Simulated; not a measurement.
# Current across vacuum gaps: V(100) / 4.0 Å vacuum / V(100) and others, part 2 of 2

Wanted: the decay constant and apparent barrier from a series of gaps about V(100) / 4.0 Å vacuum / V(100).

unnamed code; plane-wave DFT, PBE, PAW files; density and current solved under bias between two reservoirs (Landauer), atoms on ideal sites; PAW set soft_1.

So far. Step 2 (Gap of 4.0 Å): I/V at 0.4 V is 0.2850 G0 per cell. The conductance at 0 V is 1.3 times that: the 0 V transmission averaged over ±0.2 eV is 0.37; the step from there to 0.28 is the change of the transmission under bias.

## 3. The sweep at 5.5 Å, gap 5.5 A, plane to plane

The gap changes to 5.5 Å.

The cell differs from the one that the last finished run ended in (c 63.390 → 64.890 Å).

Contents of input.yaml:

```yaml
crystal:
  lattice:
    - [3.026, 0.0, 0.0]
    - [0.0, 3.026, 0.0]
    - [0.0, 0.0, 64.89]
  atoms:
    - { symbol: V, position: [0.0, 0.0, 0.1078748652] }
    - { symbol: V, position: [0.5, 0.5, 0.1311912467] }
    - { symbol: V, position: [0.0, 0.0, 0.1545076283] }
    - { symbol: V, position: [0.5, 0.5, 0.1778240099] }
    - { symbol: V, position: [0.0, 0.0, 0.2011403914] }
    - { symbol: V, position: [0.5, 0.5, 0.224456773] }
    - { symbol: V, position: [0.0, 0.0, 0.2477731546] }
    - { symbol: V, position: [0.5, 0.5, 0.2710895361] }
    - { symbol: V, position: [0.0, 0.0, 0.2944059177] }
    - { symbol: V, position: [0.5, 0.5, 0.3177222993] }
    - { symbol: V, position: [0.0, 0.0, 0.3410386808] }
    - { symbol: V, position: [0.5, 0.5, 0.3643550624] }
    - { symbol: V, position: [0.0, 0.0, 0.387671444] }
    - { symbol: V, position: [0.5, 0.5, 0.4109878256] }
    - { symbol: V, position: [0.0, 0.0, 0.4343042071] }
    - { symbol: V, position: [0.5, 0.5, 0.4576205887] }
    - { symbol: V, position: [0.5, 0.5, 0.5423794113] }
    - { symbol: V, position: [0.0, 0.0, 0.5656957929] }
    - { symbol: V, position: [0.5, 0.5, 0.5890121744] }
    - { symbol: V, position: [0.0, 0.0, 0.612328556] }
    - { symbol: V, position: [0.5, 0.5, 0.6356449376] }
    - { symbol: V, position: [0.0, 0.0, 0.6589613192] }
    - { symbol: V, position: [0.5, 0.5, 0.6822777007] }
    - { symbol: V, position: [0.0, 0.0, 0.7055940823] }
    - { symbol: V, position: [0.5, 0.5, 0.7289104639] }
    - { symbol: V, position: [0.0, 0.0, 0.7522268454] }
    - { symbol: V, position: [0.5, 0.5, 0.775543227] }
    - { symbol: V, position: [0.0, 0.0, 0.7988596086] }
    - { symbol: V, position: [0.5, 0.5, 0.8221759901] }
    - { symbol: V, position: [0.0, 0.0, 0.8454923717] }
    - { symbol: V, position: [0.5, 0.5, 0.8688087533] }
    - { symbol: V, position: [0.0, 0.0, 0.8921251348] }
kpoints:
  mp_grid: { grid: [6, 6, 1] }
hamiltonian:
  xc: pbe
  pseudopotentials: { kind: paw, paw: { folder: soft_1 } }
scf:
  occupations: { method: fermi_dirac, width: 0.1 }
  max_iter: 80
output:
  current_voltage:
    leads: [[7, 9], [23, 25]]
    bias: [0.4, 0.8]
    kmesh: [18, 18]
    de: 0.036
    electrode_ends: [15, 16]
  write_potential: true
  write_density: true
  volumetric_format: npy
```

Run with:

```
$ dft run input.yaml --threads 4 --pin off --max-ram 15360MiB --backend cpu --events-out ev --progress --plain --runs-dir out
```

Numbers of over 12 decimals in the logs are rounded to 6 here.

Output:

```text
[...]
Crystal: 32 atoms, lattice volume = 594.177 Å³
Basis set: ecut = 420 eV, 11457 PW (Γ)
Bands: 250, of which v1, the nominal top of the filled ones, is band 208 counted from 1 (207 counted from 0)
Symmetry: 16 space group operations
[...]
k-points: 10 of 36
[...]
SCF iter   1: F=—  HF=-93218.789951 eV  |F-HF|=—  |Δ(HF+E_count)|=         —  Δρ=1.10e-1  dr2=1.55e3  ethr=3.10e-3  ⟨swp⟩=8.5  Hψ=10187  notcnv=0
[...]
SCF iter  17: F=-93191.823866 eV  HF=-93191.823866 eV  |F-HF|=7.07e-8  |Δ(HF+E_count)|=   8.59e-9  Δρ=1.23e-6  dr2=7.56e-8  ethr=2.40e-11  ⟨swp⟩=22.4  Hψ=11414  notcnv=0
SCF 1 converged in 17 iterations: F = -93191.823866 eV  dr2 = 7.56e-8
[...]
bias +0 V, iteration  1: dr2 2.40e-1 eV, mean Fermi level 11.1439 eV
bias +0 V, iteration  2: dr2 2.21e-3 eV, mean Fermi level 11.1450 eV
bias +0 V, iteration  3: dr2 6.89e-4 eV, mean Fermi level 11.1435 eV
bias +0 V, iteration  4: dr2 6.77e-5 eV, mean Fermi level 11.1444 eV
bias +0 V, iteration  5: dr2 2.79e-5 eV, mean Fermi level 11.1445 eV
bias +0 V, iteration  6: dr2 6.07e-6 eV, mean Fermi level 11.1445 eV
bias +0 V, iteration  7: dr2 1.91e-7 eV, mean Fermi level 11.1446 eV
bias +0 V, iteration  8: dr2 2.59e-8 eV, mean Fermi level 11.1446 eV
bias +0.4 V, iteration  1: dr2 2.13e3 eV, mean Fermi level 11.1608 eV
bias +0.4 V, iteration  2: dr2 2.50e2 eV, mean Fermi level 11.1477 eV
bias +0.4 V, iteration  3: dr2 2.80e1 eV, mean Fermi level 11.1420 eV
bias +0.4 V, iteration  4: dr2 5.97e-2 eV, mean Fermi level 11.1449 eV
bias +0.4 V, iteration  5: dr2 2.43e-3 eV, mean Fermi level 11.1448 eV
bias +0.4 V, iteration  6: dr2 2.42e-4 eV, mean Fermi level 11.1445 eV
bias +0.4 V, iteration  7: dr2 9.77e-5 eV, mean Fermi level 11.1443 eV
bias +0.4 V, iteration  8: dr2 5.48e-6 eV, mean Fermi level 11.1443 eV
bias +0.4 V, iteration  9: dr2 4.90e-7 eV, mean Fermi level 11.1442 eV
bias +0.4 V, iteration 10: dr2 4.14e-8 eV, mean Fermi level 11.1442 eV
bias +0.8 V, iteration  1: dr2 2.00e-1 eV, mean Fermi level 11.1442 eV
bias +0.8 V, iteration  2: dr2 4.69e-2 eV, mean Fermi level 11.1438 eV
bias +0.8 V, iteration  3: dr2 6.36e-3 eV, mean Fermi level 11.1434 eV
bias +0.8 V, iteration  4: dr2 1.31e-3 eV, mean Fermi level 11.1434 eV
bias +0.8 V, iteration  5: dr2 7.36e-5 eV, mean Fermi level 11.1434 eV
bias +0.8 V, iteration  6: dr2 3.16e-5 eV, mean Fermi level 11.1434 eV
bias +0.8 V, iteration  7: dr2 1.32e-5 eV, mean Fermi level 11.1434 eV
bias +0.8 V, iteration  8: dr2 2.66e-6 eV, mean Fermi level 11.1434 eV
bias +0.8 V, iteration  9: dr2 2.86e-7 eV, mean Fermi level 11.1434 eV
bias +0.8 V, iteration 10: dr2 7.96e-8 eV, mean Fermi level 11.1434 eV
transmission: 166 of 1650 steps passed
transmission: 330 of 1650 steps passed
[...]
transmission: 1650 of 1650 steps passed
[...]
SCF converged after 17 iterations
Free energy (F): -93191.823866 eV
[...]
Internal energy: -93190.003811 eV  (E = F + TS)
E sigma→0 (E₀):  -93190.913839 eV
Entropy (-TS):   -1.820055 eV (-56.877 meV/atom)
Fermi energy:    11.140572 eV
[...]
--- Band table (eV; the first three rows and the last of 10) ---
  k-point 0: bands = [... 204 lower, 11.5430, 11.5565, 11.5565, 11.5565, 11.5565, 11.5820, 11.5820, 11.6569, ... 38 higher]
  k-point 1: bands = [... 204 lower, 11.3170, 11.3282, 11.4117, 11.4159, 11.4553, 11.4554, 11.4840, 11.4851, ... 38 higher]
  k-point 2: bands = [... 204 lower, 11.2241, 11.2253, 11.3361, 11.3399, 11.3628, 11.3628, 11.3639, 11.3640, ... 38 higher]
  k-point 9: bands = [... 204 lower, 11.0337, 11.0337, 11.0352, 11.0352, 11.4605, 11.4605, 11.4625, 11.4625, ... 38 higher]
--- Current–voltage curve ---
[...]
electrodes : end at 29.70 and 35.19 Å
  density    : 499 bands, filled at a thermal energy of 1.000e-1 eV; current at 300 K
[...]
At 0 V the conductance is 7.7291e-6 S, 8.4410e13 S/m².
```

The job ended after 28 min (4 threads of Arm Neoverse V1, shared host; peak memory 8.2 GiB; 1.8 h of CPU time).

This step gave:

```yaml
free_energy: -93191.8239 eV
energy_at_zero_smearing: -93190.9138 eV
fermi_energy: 11.14 eV
conductance_at_0_v: 8.44e13 S/m²
conductance_at_0_v_per_cell: 0.09976 G₀
current_at_0p4_v: 2.17e-6 A
voltage_drop_at_0p4_v: 0.3888 V
current_at_0p8_v: 4.01e-6 A
voltage_drop_at_0p8_v: 0.7798 V
i_v_at_the_lowest_positive_bias_per_cell: 0.07000 G₀
```

Cell area 9.157 Å². Table of current through one cell, I by bias:

| bias (V) | current through one cell, I (μA) |
| --- | --- |
| 0.000 | 0 |
| 0.400 | 2.17 |
| 0.800 | 4.01 |

Curves for up to five of the biases; the window between the two Fermi levels is ±V/2. Table of transmission per spin, zone mean by energy, zero at the mean Fermi level; read off at these points:

| energy (eV) | 0 V | 0.4 V | 0.8 V |
| --- | --- | --- | --- |
| -0.684 | - | - | 0.0117 |
| -0.648 | - | - | 0.0172 |
| -0.576 | - | - | 0.0200 |
| -0.540 | - | - | 0.0279 |
| -0.504 | - | - | 0.0372 |
| -0.432 | - | 0.0732 | 0.0318 |
| -0.396 | - | 0.0538 | 0.0288 |
| -0.360 | - | 0.0574 | 0.0314 |
| -0.324 | - | 0.0614 | 0.0341 |
| -0.252 | 0.0623 | 0.102 | 0.0523 |
| -0.216 | 0.0557 | 0.0719 | 0.0527 |
| -0.180 | 0.0621 | 0.0760 | 0.0509 |
| -0.108 | 0.0706 | 0.0514 | 0.0798 |
| -0.072 | 0.0814 | 0.0493 | 0.115 |
| -0.036 | 0.0894 | 0.0612 | 0.0876 |
| 0.000 | 0.0998 | 0.0816 | 0.0701 |
| 0.036 | 0.104 | 0.0749 | 0.0519 |
| 0.072 | 0.128 | 0.0969 | 0.0559 |
| 0.108 | 0.125 | 0.0796 | 0.0572 |
| 0.180 | 0.139 | 0.0604 | 0.0575 |
| 0.216 | 0.178 | 0.0682 | 0.0561 |
| 0.252 | 0.191 | 0.104 | 0.0638 |
| 0.324 | - | 0.101 | 0.0883 |
| 0.360 | - | 0.105 | 0.0899 |
| 0.396 | - | 0.152 | 0.103 |
| 0.432 | - | 0.130 | 0.109 |
| 0.504 | - | - | 0.124 |
| 0.540 | - | - | 0.131 |
| 0.576 | - | - | 0.151 |
| 0.648 | - | - | 0.116 |
| 0.684 | - | - | 0.0779 |

Table of open channels of the leads at 0 V, zone mean by energy, zero at the Fermi level:

| energy (eV) | channels left | channels right |
| --- | --- | --- |
| -0.288 | 2.77 | 2.77 |
| -0.252 | 2.98 | 2.98 |
| -0.216 | 2.95 | 2.95 |
| -0.180 | 2.82 | 2.82 |
| -0.144 | 2.80 | 2.80 |
| -0.108 | 2.77 | 2.77 |
| -0.072 | 2.61 | 2.61 |
| -0.036 | 2.53 | 2.53 |
| 0.000 | 2.44 | 2.44 |
| 0.036 | 2.42 | 2.42 |
| 0.072 | 2.33 | 2.33 |
| 0.108 | 2.22 | 2.22 |
| 0.144 | 2.10 | 2.10 |
| 0.180 | 2.07 | 2.07 |
| 0.216 | 2.01 | 2.01 |
| 0.252 | 1.84 | 1.84 |
| 0.288 | 1.69 | 1.69 |

Hartree potential energy less that at 0 V, planar mean against z:

| z (Å) | 0.4 V (eV) | 0.8 V (eV) |
| --- | --- | --- |
| 0 | 5.9e-4 | 3.0e-5 |
| 2 | 0.0847 | 0.169 |
| 4 | 0.165 | 0.331 |
| 6 | 0.204 | 0.408 |
| 8 | 0.199 | 0.399 |
| 10 | 0.200 | 0.399 |
| 12 | 0.199 | 0.399 |
| 14 | 0.199 | 0.398 |
| 16 | 0.198 | 0.396 |
| 18 | 0.196 | 0.392 |
| 20 | 0.195 | 0.388 |
| 22 | 0.195 | 0.386 |
| 24 | 0.194 | 0.379 |
| 26 | 0.193 | 0.384 |
| 28 | 0.178 | 0.366 |
| 30 | 0.181 | 0.377 |
| 32 | 0.0279 | 0.0779 |
| 34 | -0.122 | -0.250 |
| 36 | -0.169 | -0.342 |
| 38 | -0.189 | -0.382 |
| 40 | -0.197 | -0.398 |
| 42 | -0.192 | -0.394 |
| 44 | -0.196 | -0.398 |
| 46 | -0.198 | -0.398 |
| 48 | -0.198 | -0.398 |
| 50 | -0.200 | -0.400 |
| 52 | -0.200 | -0.400 |
| 54 | -0.200 | -0.401 |
| 56 | -0.200 | -0.401 |
| 58 | -0.200 | -0.401 |
| 60 | -0.194 | -0.390 |
| 62 | -0.121 | -0.243 |
| 64 | -0.0370 | -0.0751 |

I/V at 0.4 V is 0.07000 G0 per cell, against 0.2850 at 4 Å. The conductance at 0 V is 1.4 times that: the 0 V transmission averaged over ±0.2 eV is 0.098; the step from there to 0.070 is the change of the transmission under bias.

By hand for the two widest gaps: β = ln(0.285/0.0700) / (5.5 − 4) Å = 0.936 Å⁻¹, and ħ²β²/8m = 0.9525 eV Å² × β² = 0.834 eV.

## 4. Differences of the sweep at 4.0 Å

This step: plane-wave DFT, PBE, PAW files; density and current solved under bias between two reservoirs (Landauer), differences of the sweep; PAW set soft_1.

dI/dV by differences against bias:

| bias (V) | dI/dV by differences (G0 a cell) |
| --- | --- |
| 0.200 | 0.285 |
| 0.600 | 0.0673 |

## 5. Differences of the sweep at 5.5 Å

dI/dV by differences against bias:

| bias (V) | dI/dV by differences (G0 a cell) |
| --- | --- |
| 0.200 | 0.0700 |
| 0.600 | 0.0592 |

## 6. Fit against the gap

This step: plane-wave DFT, PBE, PAW files; density and current solved under bias between two reservoirs (Landauer), atoms on ideal sites; fit of ln against the gap; PAW set soft_1.

Conductance at 0 V against gap:

| gap (Å) | conductance at 0 V (S/m²) |
| --- | --- |
| 4.000 | 3.2e14 |
| 5.500 | 8.4e13 |

The current at 0.8 V by gap:

| gap (Å) | current at 0.8 V (μA) |
| --- | --- |
| 4.000 | 10.9 |
| 5.500 | 4.01 |

## 7. Outcome

- I/V at 0.4 V, gap 4 Å: 0.2850 G0 per cell
- I/V at 0.4 V, gap 5.5 Å: 0.07000 G0 per cell
- decay constant β between the two widest gaps: 0.936 Å⁻¹
- apparent barrier ħ²β²/8m from the widest gaps: 0.834 eV

**Reading.** Between the two widest gaps the current (at 0.4 V) falls by a factor of 2.5 per ångström (β = 0.94 Å⁻¹), an apparent barrier of 0.83 eV. The gaps are counted from plane to plane of nuclei. That is far under a work function; overlap of the surface potentials can't be assumed to explain it, and resonant states of the two faces may carry the current. The conductance at 0 V is 1.3 times I/V at 4 Å and 1.4 times I/V at 5.5 Å. At 5.5 Å the 0 V transmission averaged over ±0.2 eV is 0.098; the step from there to 0.070 is the change of the transmission under bias. The decay is taken from the current. At 0.8 V the share of the bias that falls between the cuts in the two leads rises from 94 % at 4 Å to 97.5 % at 5.5 Å. On every other k-point the current at 5.5 Å differs by up to 16 % (at 0.8 V), so the mesh isn't converged.

[Logs are printed without paths, hosts, clocks, repeated set-up lines and the standing remarks that a program may print on its own settings, such as how far it seeks lower states.]

[Hosts, paths, dates, database ids (printed as entryN), source tags and the programs' standing remarks are cut or masked in the printed files.]
